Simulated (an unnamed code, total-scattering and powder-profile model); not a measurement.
# ZnPbO₂: what the settings do to G(r)

Space group P4/nmm (no. 129, origin choice 1), a = 3.8670 Å, c = 7.4914 Å.

| site | atom | x | y | z |
| --- | --- | --- | --- | --- |
| 2c | Pb | 0 | 1/2 | 0.1694 |
| 2c | Zn | 0 | 1/2 | 0.5855 |
| 2c | O | 0 | 1/2 | 0.8610 |
| 2b | O | 1/2 | 1/2 | 1/2 |

The structure is made up (other elements in a known structure type) and was relaxed with DFT (r2SCAN) in that symmetry; it need not be stable.

Simulated PDF in the usual small-box form: Gaussian pair peaks weighted by bi bj/⟨b⟩² (atomic numbers for X-rays), the baseline −4πρ₀r, resolution damping and a Fourier cut at Qmax. Base settings: neutron weights, Uiso Pb 0.0032, Zn 0.005, O 0.0079 Å², Qmax 25 Å⁻¹, Qdamp 0.02 Å⁻¹, Qbroad 0.01 Å⁻¹, δ₂ 2 Å², r up to 10.0 Å.

Maxima of clear prominence from the shortest distance on (24 at most), r in Å (G in Å⁻²): 2.04 (2.4), 2.74 (2.4), 3.25 (3.6), 3.82 (2.3), 4.39 (2.6), 5.00 (4.2), 5.43 (-0.1), 6.34 (5.6), 6.99 (-1.3), 7.46 (0.8), 8.38 (7.0), 8.91 (-2.3), 9.26 (1.7).

Change: the O site 3 moved by 0.0286 Å.

Maxima: 2.05 (2.2), 2.74 (2.4), 3.26 (3.5), 3.82 (2.3), 4.39 (2.9), 5.00 (4.0), 5.43 (-0.1), 6.34 (5.7), 7.00 (-1.3), 7.46 (0.6), 8.38 (7.3), 8.91 (-2.2), 9.27 (1.8). Against the base, the maximum nearest 2.04 Å goes from 2.4 to 2.2 Å⁻² (shells may merge or split there), the r.m.s. of G beyond 7.0 Å goes from 2.55 to 2.58 and the largest change of G is +0.4 Å⁻², at 2.2 Å. Distances to the moved atoms change, so their peaks shift or split.

Run time: 39 s on 4 threads of Arm Neoverse V2, shared host (unnamed code, cell relaxation, r2SCAN, ZnPbO2, 8 atoms, k-mesh 7×7×4, cutoff 500 eV).

[A formula made up here can match a known compound.]
